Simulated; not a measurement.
# Simulated STM of honeycomb BAs on Ag(111), part 2 of 2

Aim: Tersoff-Hamann images and vacuum spectra of honeycomb BAs on Ag(111).

Plane-wave DFT, PBE-D3(BJ), built-in PAW (the session's first sound run).

So far. Step 2 (Relaxation): The work function of the upper face is 4.16 eV. Step 3 (Images and spectra): Over the biases and setpoints the corrugation runs from 0.14 to 0.98 Å.

## Step 4: Varying the input

A run with a changed input: it repeats the earlier run that gave the images with kpoints.mp_grid.grid from [12, 12, 1] to [3, 3, 1]; its output block differs too.

File input.yaml:

```yaml
crystal:
  lattice:
    - [5.8716522377, 0.0, 0.0]
    - [-2.9358261188, 5.085, 0.0]
    - [0.0, 0.0, 27.084087803]
  atoms:
    - { symbol: Ag, position: [0.0, 0.0, 0.3138374112] }
    - { symbol: Ag, position: [0.0, 0.5, 0.3138374112] }
    - { symbol: Ag, position: [0.5, 0.0, 0.3138374112] }
    - { symbol: Ag, position: [0.5, 0.5, 0.3138374112] }
    - { symbol: Ag, position: [0.3333333333, 0.1666666667, 0.4010237554] }
    - { symbol: Ag, position: [0.3333333333, 0.6666666667, 0.4010237554] }
    - { symbol: Ag, position: [0.8333333333, 0.1666666667, 0.4010237554] }
    - { symbol: Ag, position: [0.8333333333, 0.6666666667, 0.4010237554] }
    - { symbol: Ag, position: [0.1684263512, 0.3382965968, 0.486517984] }
    - { symbol: Ag, position: [0.1666666667, 0.8333333333, 0.4853609959] }
    - { symbol: Ag, position: [0.6617034032, 0.3301297543, 0.486517984] }
    - { symbol: Ag, position: [0.6698702457, 0.8315736488, 0.486517984] }
    - { symbol: Ag, position: [0.0123130128, 0.0118763799, 0.5708101541] }
    - { symbol: Ag, position: [-0.0118763799, 0.5004366329, 0.5708101541] }
    - { symbol: Ag, position: [0.4995633671, -0.0123130128, 0.5708101541] }
    - { symbol: Ag, position: [0.5, 0.5, 0.5746193129] }
    - { symbol: As, position: [0.5, 0.5, 0.677900533] }
    - { symbol: As, position: [0.8333333333, 0.1666666667, 0.6643255375] }
    - { symbol: As, position: [0.1666666667, 0.8333333333, 0.6639283593] }
    - { symbol: B, position: [0.5003160254, 0.8242178001, 0.6509082987] }
    - { symbol: B, position: [0.8239017747, 0.4996839746, 0.6509082987] }
    - { symbol: B, position: [0.1757821999, 0.1760982253, 0.6509082987] }
kpoints:
  mp_grid: { grid: [3, 3, 1] }
hamiltonian:
  xc: pbe
  dispersion: d3bj
scf:
  occupations: { method: fermi_dirac, width: 0.05 }
  convergence: { dr2_threshold: 1.0e-09 }
  n_extra_bands: 41
efield:
  axis: 3
  dipole_correction: true
  ramp_position: 0.97
  ramp_width: 0.06
output:
  band_densities: [{ e_range: [-1.0, 0] }, { e_range: [0, 1.0] }]
  write_potential: true
  write_density: true
  volumetric_format: npy
```

The run is started by

```console
dft run input.yaml --threads 4 --pin off --max-ram 12288MiB --backend cpu --events-out ev --progress --plain --runs-dir out
```

It took 14 s on 4 threads of Intel Xeon Platinum 8488C (Sapphire Rapids), shared host; peak memory 2.5 GiB; 54 s of CPU time.

| quantity | this run | earlier run | difference |
| --- | --- | --- | --- |
| work function, upper face (eV) | 4.178 | 4.157 | 0.021 |
| work function, lower face (eV) | 4.424 | 4.408 | 0.015 |
| dipole along the normal (e·Å) | 0.04046 | 0.04146 | -9.9e-4 |
| decay constant at -1 V (Å⁻¹) | 1.241 | 1.213 | 0.028 |
| corrugation at -1 V, setpoint from 2.5 Å (Å) | 0.8265 | 0.9180 | -0.092 |
| decay constant at +1 V (Å⁻¹) | 1.047 | 1.056 | -0.0091 |
| corrugation at +1 V, setpoint from 2.5 Å (Å) | 0.7530 | 0.8360 | -0.083 |

What moves beyond 0.01 in its unit (for the dipole 0.5 % and 5e-5 e·Å, for corrugations under 0.1 Å a tenth of their size): corrugation at -1 V, setpoint from 2.5 Å (-0.0915 Å), corrugation at +1 V, setpoint from 2.5 Å (-0.0829 Å), dipole along the normal (-0.000994 e·Å), decay constant at -1 V (+0.0279 Å⁻¹) and work function, upper face (+0.0214 eV), among others.

The change shows in the results, which are not taken further.

## Step 5: Varying the input

An input spoilt on purpose, to show how the run answers: it repeats the earlier run that gave the images with efield.amplitude to 5.0, and scf.max_iter set to 60; its output block differs too.

Edit input.yaml of step 4 so:

```diff
@@ -29,3 +29,3 @@
 kpoints:
-  mp_grid: { grid: [3, 3, 1] }
+  mp_grid: { grid: [12, 12, 1] }
 hamiltonian:
@@ -37,2 +37,3 @@
   n_extra_bands: 41
+  max_iter: 60
 efield:
@@ -42,2 +43,3 @@
   ramp_width: 0.06
+  amplitude: 5.0
 output:
```

Run time: 3.2 min. Hardware: 4 threads; peak memory 6.5 GiB.

```csv
quantity,this run,earlier run,difference
dipole along the normal (e·Å),10.65,0.04146,11
decay constant at -1 V (Å⁻¹),2.492,1.213,1.3
"corrugation at -1 V, setpoint from 2.5 Å (Å)",0.7329,0.9180,-0.19
decay constant at +1 V (Å⁻¹),2.454,1.056,1.4
"corrugation at +1 V, setpoint from 2.5 Å (Å)",0.7452,0.8360,-0.091
```

The applied field differs between the two, so the dipoles differ in any case.

Besides the dipole, what moves beyond 0.01 in its unit (for the dipole 0.5 % and 5e-5 e·Å, for corrugations under 0.1 Å a tenth of their size): decay constant at +1 V (+1.4 Å⁻¹), decay constant at -1 V (+1.28 Å⁻¹), corrugation at -1 V, setpoint from 2.5 Å (-0.185 Å) and corrugation at +1 V, setpoint from 2.5 Å (-0.0907 Å).

In so strong a field the program warns of density in the ramp of the sawtooth; these numbers are not the system's.

## Step 6: Results

```json
{"work function": "4.16 eV", "filled states, sample bias -0.3 V, setpoint the mean density at 2.5 Å": "corrugation 0.98 Å, highest over As", "filled states, sample bias -0.3 V, setpoint the mean density at 4 Å": "corrugation 0.58 Å, highest over As", "filled states, sample bias -1 V, setpoint the mean density at 2.5 Å": "corrugation 0.92 Å, highest over As", "filled states, sample bias -1 V, setpoint the mean density at 4 Å": "corrugation 0.60 Å, highest over As", "filled states, sample bias -2 V, setpoint the mean density at 2.5 Å": "corrugation 0.93 Å, highest over As", "filled states, sample bias -2 V, setpoint the mean density at 4 Å": "corrugation 0.59 Å, highest over As", "empty states, sample bias +0.3 V, setpoint the mean density at 2.5 Å": "corrugation 0.95 Å, highest over As", "empty states, sample bias +0.3 V, setpoint the mean density at 4 Å": "corrugation 0.52 Å, highest over As", "empty states, sample bias +1 V, setpoint the mean density at 2.5 Å": "corrugation 0.84 Å, highest over As", "empty states, sample bias +1 V, setpoint the mean density at 4 Å": "corrugation 0.43 Å, highest over As", "empty states, sample bias +2 V, setpoint the mean density at 2.5 Å": "corrugation 0.52 Å, highest over As", "empty states, sample bias +2 V, setpoint the mean density at 4 Å": "corrugation 0.14 Å, highest over As"}
```

**Reading.** The bright spots lie over As in the filled states and over As in the empty states, with corrugations from 0.14 to 0.98 Å. Between 3 and 5 Å the density falls as exp(−2κz) with κ from 0.83 to 1.26 Å⁻¹, so the current drops by a factor of 5.3 to 12 per ångström. The Tersoff-Hamann model takes an s-wave tip and leaves out forces between tip and sample. Images nearer than 3 Å are at the edge of what it can describe. The metal is strained in the plane to fit the layer, and one registry was run. Spin-orbit coupling is left out, which matters for the bands of elements this heavy.

[Logs are printed without paths, hosts, clocks, repeated set-up lines and the standing remarks that a program may print on its own settings, such as how far it seeks lower states.]

[Hosts, paths, dates, database ids (printed as entryN), source tags and the programs' standing remarks are cut or masked in the printed files.]
